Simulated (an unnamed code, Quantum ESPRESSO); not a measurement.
# Gate doping of 1T-HgF2, 1 layer, part 2 of 7

Wanted: induced charge and band edges of 1T-HgF2, 1 layer beside a charged plate.

Quantum ESPRESSO 7.5; plane-wave DFT, PBE, GBRV ultrasoft pseudopotentials; geometry by the unnamed code with PAW datasets.

So far: The structure; Relaxation with the unnamed code.

## Step 3: Self-consistent run: neutral sheet, no gate

The neutral sheet is the reference for densities and bands.

Level of this step: plane-wave DFT, PBE, GBRV ultrasoft pseudopotentials (Quantum ESPRESSO 7.5).

g0.in reads:

```
&control
  prefix = 'g0'
  outdir = './out'
  pseudo_dir = './pseudo'
  calculation = 'scf'
  tprnfor = .true.
  tefield = .true.
  dipfield = .true.
/
&system
  ibrav = 0
  nat = 3
  ntyp = 2
  ecutwfc = 40
  ecutrho = 200
  occupations = 'smearing'
  smearing = 'fd'
  degauss = 0.004
  edir = 3
  emaxpos = 0.227743
  eopreg = 0.01
  eamp = 0.0
  nbnd = 19
/
&electrons
  conv_thr = 1e-07
  mixing_beta = 0.4
  electron_maxstep = 120
  mixing_mode = 'local-TF'
/
ATOMIC_SPECIES
  F   18.9984  f_pbe_v1.4.uspp.F.UPF
  Hg  200.5920  hg_pbe_v1.uspp.F.UPF
CELL_PARAMETERS angstrom
  3.68834212525118 0.00000000000000 0.00000000000000
  -1.84417106262559 3.19419797831581 0.00000000000000
  0.00000000000000 0.00000000000000 24.19257585780000
ATOMIC_POSITIONS crystal
  F   0.666666666667 0.333333333333 0.458700472225
  Hg  -0.000000000000 -0.000000000000 0.499999966292
  F   0.333333333333 0.666666666667 0.541299561483
K_POINTS automatic
  18 18 1 0 0 0
```

Command:

```bash
OMP_NUM_THREADS=1 mpirun -n 4 pw.x -nk 4 -in g0.in > g0.out
```

The program printed:

```text
Program PWSCF v.7.5 starts
[citation notice left out]

     Parallel version (MPI & OpenMP), running on       4 processor cores
     Number of MPI processes:                 4
     Threads/MPI process:                     1

     MPI processes distributed on     1 nodes
[...]
Current dimensions of program PWSCF are:
     Max number of different atomic species (ntypx) = 10
     Max number of k-points (npk) =  40000
     Max angular momentum in pseudopotentials (lmaxx) =  4
     Presently no symmetry can be used with electric field

     K-points division:     npool     =       4
     Subspace diagonalization in iterative solution of the eigenvalue problem:
     a serial algorithm will be used

     G-vector sticks info
     --------------------
     sticks:   dense  smooth     PW     G-vecs:    dense   smooth      PW
     Sum         673     535    169                91993    65555   12093

     Using Slab Decomposition

     bravais-lattice index     =            0
     lattice parameter (alat)  =       6.9700  a.u.
     unit-cell volume          =    1923.4094 (a.u.)^3
     number of atoms/cell      =            3
     number of atomic types    =            2
     number of electrons       =        26.00
     number of Kohn-Sham states=           19
     kinetic-energy cutoff     =      40.0000  Ry
     charge density cutoff     =     200.0000  Ry
     scf convergence threshold =      1.0E-07
     mixing beta               =       0.4000
     number of iterations used =            8  local-TF  mixing
     Exchange-correlation= SLA  PW   PBE  PBE
                           (   1   4   3   4   0   0   0)

     celldm(1)=   6.969956  celldm(2)=   0.000000  celldm(3)=   0.000000
     celldm(4)=   0.000000  celldm(5)=   0.000000  celldm(6)=   0.000000

     crystal axes: (cart. coord. in units of alat)
               a(1) = (   1.000000   0.000000   0.000000 )
               a(2) = (  -0.500000   0.866025   0.000000 )
               a(3) = (   0.000000   0.000000   6.559201 )

     reciprocal axes: (cart. coord. in units 2 pi/alat)
               b(1) = (  1.000000  0.577350 -0.000000 )
               b(2) = (  0.000000  1.154701  0.000000 )
               b(3) = (  0.000000 -0.000000  0.152458 )

     PseudoPot. # 1 for F  read from file:
     ./pseudo/f_pbe_v1.4.uspp.F.UPF
     Pseudo is Ultrasoft, Zval =  7.0
     Generated by new atomic code, or converted to UPF format
     Using radial grid of  799 points,  4 beta functions with:
                l(1) =   0
                l(2) =   0
                l(3) =   1
                l(4) =   1
     Q(r) pseudized with  8 coefficients,  rinner =    0.950   0.950   0.950

     PseudoPot. # 2 for Hg read from file:
     ./pseudo/hg_pbe_v1.uspp.F.UPF
     Pseudo is Ultrasoft + core correction, Zval = 12.0
     Generated by new atomic code, or converted to UPF format
     Using radial grid of  985 points,  6 beta functions with:
                l(1) =   0
                l(2) =   0
                l(3) =   1
                l(4) =   1
                l(5) =   2
                l(6) =   2
     Q(r) pseudized with  8 coefficients,  rinner =    2.000   2.000   2.000
                                                       2.000   2.000

     atomic species   valence    mass     pseudopotential
     F                 7.00    18.99840     F ( 1.00)
     Hg               12.00   200.59200     Hg( 1.00)

     No symmetry found

   Cartesian axes

     site n.     atom                  positions (alat units)
         1        F      tau(   1) = (   0.5000000   0.2886751   3.0087084  )
         2        Hg     tau(   2) = (   0.0000000   0.0000000   3.2796001  )
         3        F      tau(   3) = (  -0.0000000   0.5773503   3.5504924  )

     number of k points=   164  Fermi-Dirac smearing, width (Ry)=  0.0040

     Number of k-points >= 100: set verbosity='high' to print them.

     Dense  grid:    91993 G-vectors     FFT dimensions: (  32,  32, 216)

     Smooth grid:    65555 G-vectors     FFT dimensions: (  30,  30, 192)

     Initial potential from superposition of free atoms

     starting charge      25.9999, renormalised to      26.0000

     negative rho (up, down):  4.438E-04 0.000E+00

     Adding external electric field

     Computed dipole along edir(3) :
        Dipole                0.0000 Ry au,          0.0000 Debye
        Dipole field          0.0000 Ry au,

        Potential amp.       -0.0000 Ry
        Total length         45.2602 bohr

     Starting wfcs are   17 randomized atomic wfcs +    2 random wfcs

     Self-consistent Calculation

     iteration #  1     ecut=    40.00 Ry     beta= 0.40
     Davidson diagonalization with overlap
     ethr =  1.00E-02,  avg # of iterations =  9.2

     negative rho (up, down):  1.246E-06 0.000E+00

     Adding external electric field

     Computed dipole along edir(3) :
        Dipole               -0.0153 Ry au,         -0.0388 Debye
        Dipole field         -0.0001 Ry au,

        Potential amp.        0.0090 Ry
        Total length         45.2602 bohr

     total energy              =    -205.00954325 Ry
     estimated scf accuracy    <       0.48783288 Ry

     iteration #  2     ecut=    40.00 Ry     beta= 0.40
[...]
negative rho (up, down):  4.115E-06 0.000E+00

[...]
Dipole               -0.0204 Ry au,         -0.0519 Debye
[...]
total energy              =    -204.97505155 Ry
     estimated scf accuracy    <       0.14516000 Ry

     iteration #  3     ecut=    40.00 Ry     beta= 0.40
[...]
negative rho (up, down):  3.305E-03 0.000E+00

[...]
Dipole                0.0115 Ry au,          0.0291 Debye
[...]
total energy              =    -204.98795005 Ry
     estimated scf accuracy    <       0.01833019 Ry

     iteration #  4     ecut=    40.00 Ry     beta= 0.40
[...]
negative rho (up, down):  5.921E-03 0.000E+00

[...]
Dipole                0.0355 Ry au,          0.0903 Debye
[...]
total energy              =    -204.98729586 Ry
     estimated scf accuracy    <       0.00419722 Ry

     iteration #  5     ecut=    40.00 Ry     beta= 0.40
[...]
negative rho (up, down):  6.652E-03 0.000E+00

[...]
Dipole                0.0658 Ry au,          0.1672 Debye
[...]
total energy              =    -204.98817564 Ry
     estimated scf accuracy    <       0.00114341 Ry

     iteration #  6     ecut=    40.00 Ry     beta= 0.40
[...]
negative rho (up, down):  6.495E-03 0.000E+00

[...]
Dipole                0.0683 Ry au,          0.1737 Debye
[...]
total energy              =    -204.98836501 Ry
     estimated scf accuracy    <       0.00037837 Ry

     iteration #  7     ecut=    40.00 Ry     beta= 0.40
[...]
negative rho (up, down):  5.186E-03 0.000E+00

[...]
Dipole                0.0801 Ry au,          0.2036 Debye
[...]
total energy              =    -204.98834116 Ry
     estimated scf accuracy    <       0.00014476 Ry

     iteration #  8     ecut=    40.00 Ry     beta= 0.40
[...]
negative rho (up, down):  2.905E-03 0.000E+00

[...]
Dipole                0.0546 Ry au,          0.1388 Debye
[...]
total energy              =    -204.98826550 Ry
     estimated scf accuracy    <       0.00010877 Ry

     iteration #  9     ecut=    40.00 Ry     beta= 0.40
[...]
negative rho (up, down):  2.377E-03 0.000E+00

[...]
Dipole                0.0408 Ry au,          0.1036 Debye
[...]
total energy              =    -204.98824194 Ry
     estimated scf accuracy    <       0.00008351 Ry

     iteration # 10     ecut=    40.00 Ry     beta= 0.40
[...]
negative rho (up, down):  1.628E-03 0.000E+00

[...]
Dipole                0.0202 Ry au,          0.0513 Debye
[...]
total energy              =    -204.98820862 Ry
     estimated scf accuracy    <       0.00004831 Ry

     iteration # 11     ecut=    40.00 Ry     beta= 0.40
[...]
negative rho (up, down):  1.071E-03 0.000E+00

[...]
Dipole                0.0073 Ry au,          0.0185 Debye
[...]
total energy              =    -204.98819758 Ry
     estimated scf accuracy    <       0.00001604 Ry

     iteration # 12     ecut=    40.00 Ry     beta= 0.40
[...]
negative rho (up, down):  9.855E-04 0.000E+00

[...]
Dipole                0.0033 Ry au,          0.0084 Debye
[...]
total energy              =    -204.98819657 Ry
     estimated scf accuracy    <       0.00000908 Ry

     iteration # 13     ecut=    40.00 Ry     beta= 0.40
[...]
negative rho (up, down):  5.909E-04 0.000E+00

[...]
Dipole                0.0014 Ry au,          0.0034 Debye
[...]
total energy              =    -204.98819313 Ry
     estimated scf accuracy    <       0.00000525 Ry

     iteration # 14     ecut=    40.00 Ry     beta= 0.40
[...]
negative rho (up, down):  5.223E-04 0.000E+00

[...]
Dipole                0.0008 Ry au,          0.0019 Debye
[...]
total energy              =    -204.98819380 Ry
     estimated scf accuracy    <       0.00000077 Ry

     iteration # 15     ecut=    40.00 Ry     beta= 0.40
[...]
negative rho (up, down):  4.165E-04 0.000E+00

[...]
Dipole                0.0004 Ry au,          0.0010 Debye
[...]
total energy              =    -204.98819364 Ry
     estimated scf accuracy    <       0.00000033 Ry

     iteration # 16     ecut=    40.00 Ry     beta= 0.40
[...]
negative rho (up, down):  3.827E-04 0.000E+00

[...]
Dipole                0.0003 Ry au,          0.0008 Debye
[...]
total energy              =    -204.98819363 Ry
     estimated scf accuracy    <       0.00000011 Ry

     iteration # 17     ecut=    40.00 Ry     beta= 0.40
[...]
negative rho (up, down):  3.857E-04 0.000E+00

[...]
Dipole                0.0001 Ry au,          0.0001 Debye
[...]
End of self-consistent calculation

     Number of k-points >= 100: set verbosity='high' to print the bands.

     the Fermi energy is    -5.2102 ev

!    total energy              =    -204.98819362 Ry
     estimated scf accuracy    <       0.00000003 Ry
     smearing contrib. (-TS)   =      -0.00000000 Ry
     internal energy E=F+TS    =    -204.98819361 Ry

     The total energy is F=E-TS. E is the sum of the following terms:
     one-electron contribution =   -1244.55616287 Ry
     hartree contribution      =     633.09914725 Ry
     xc contribution           =     -57.71159526 Ry
     ewald contribution        =     464.18041726 Ry
     electric field correction =       0.00000000 Ry

     convergence has been achieved in  17 iterations

     negative rho (up, down):  3.857E-04 0.000E+00

     Forces acting on atoms (cartesian axes, Ry/au):

     atom    1 type  1   force =    -0.00000003   -0.00000026   -0.00083220
     atom    2 type  2   force =     0.00000005    0.00000007    0.00006661
     atom    3 type  1   force =    -0.00000002    0.00000018    0.00076559

     Total force =     0.001133     Total SCF correction =     0.000286
     SCF correction compared to forces is large: reduce conv_thr to get better values

[...]
=------------------------------------------------------------------------------=
   JOB DONE.
=------------------------------------------------------------------------------=
```

Read from the output:

| Quantity | Value |
| --- | --- |
| free energy | -2789.0065 eV |
| Fermi energy | -5.210 eV |
| dipole along the normal | 2.08e-5 e·Å |
| valence top, on the run's zero | -6.155 eV |
| conduction bottom, on the run's zero | -4.388 eV |
| gap by band count | 1.767 eV |

The run needed 17 iterations to bring the estimated error under 1e-07 Ry.

## Step 4: Density by pp.x

plot_num = 0 writes the valence density.

g0.rho.in reads:

```
&inputpp
  prefix = 'g0'
  outdir = './out'
  filplot = 'g0.rho.dat'
  plot_num = 0
/
```

Command:

```bash
OMP_NUM_THREADS=1 mpirun -n 4 pp.x -in g0.rho.in > g0.rho.out
```

The program printed:

```text
[banner, memory and clock lines left out]
Program POST-PROC v.7.5 starts

          URL

     ./out/g0.save/

     IMPORTANT: XC functional enforced from input :
     Exchange-correlation= PBE
                           (   1   4   3   4   0   0   0)
     Any further DFT definition will be discarded
     Please, verify this is what you really want

     negative rho (up, down):  3.857E-04 0.000E+00

     Adding external electric field

     Computed dipole along edir(3) :
        Dipole                0.0001 Ry au,          0.0001 Debye
        Dipole field          0.0000 Ry au,

        Potential amp.       -0.0000 Ry
        Total length         45.2602 bohr

     Calling punch_plot, plot_num =   0
     Writing data to file  g0.rho.dat
     Message from routine chdens:
     namelist plot not found or invalid, exiting
```

Numbers from this step:

- electrons by integration: 26.00 e

The valence density, planar mean oscillates, so the rows of the table below give means over windows of 0.5 Å about each position, cut where the curve ends. Its maxima inside the range that stand out by 2 % of the span (Å: e/Å³): 11.20: 0.849, 12.10: 0.834, 12.99: 0.849. Its minima: 11.65: 0.672, 12.54: 0.672.

Mean over planes. Valence density, planar mean against z; means over each step:

z (Å), valence density, planar mean (e/Å³) and a bar:
```
      8.0      0.000 
      8.5      0.000 
      9.0      0.001 
      9.5      0.004 
     10.0      0.025 #
     10.5      0.192 #######
     11.0      0.725 ###########################
     11.5      0.720 ###########################
     12.0      0.791 ##############################
     12.5      0.712 ###########################
     13.0      0.796 ##############################
     13.5      0.385 ###############
     14.0      0.055 ##
     14.5      0.007 
     15.0      0.001 
     15.5      0.000 
     16.0      0.000
```

Valence density in the ca plane at fractional y = 0.333, with atoms of F within 0.2 Å of it. It is the smooth field of the valence electrons, not physical close to the nuclei.

Ten steps, logarithmic in the rise over the least value, from '0' (0.00 × 1e0 e/Å³) to '9' (9.08 × 1e0 e/Å³), each cell a mean:
```
00000000000000000012333221100000000000000000
00000000000000000024775210000000000000000000
00000000000000000036997310000000000000000000
00000000000000000036997310000000000000000000
00000000000000000024775210000000000000000000
00000000000000000012333211100000000000000000
00000000000000000000122222210000000000000000
00000000000000000000123333221000000000000000
00000000000000000000123333221000000000000000
00000000000000000000122332210000000000000000
```
Columns run along c (16.0 Å, from fractional 0.15 to 0.81 of the cell), rows up along a (3.7 Å). Atoms in or near the plane, at fractional coordinates: F at (0.46, 0.67).

## Step 5: Potential by pp.x

The neutral sheet's potential is written as the reference.

g0.pot.in reads:

```
&inputpp
  prefix = 'g0'
  outdir = './out'
  filplot = 'g0.pot.dat'
  plot_num = 11
/
```

Command:

```bash
OMP_NUM_THREADS=1 mpirun -n 4 pp.x -in g0.pot.in > g0.pot.out
```

(Part 2 of 7 ends here.)

[Logs are printed without paths, hosts, clocks, repeated set-up lines and the standing remarks that a program may print on its own settings, such as how far it seeks lower states.]

[Hosts, paths, dates, database ids (printed as entryN), source tags and the programs' standing remarks are cut or masked in the printed files.]

[Maps of the electrostatic potential energy from the unnamed code leave out the sawtooth potential of an applied field or a dipole correction, so their vacuum need not be flat; planar profiles and work functions include it.]
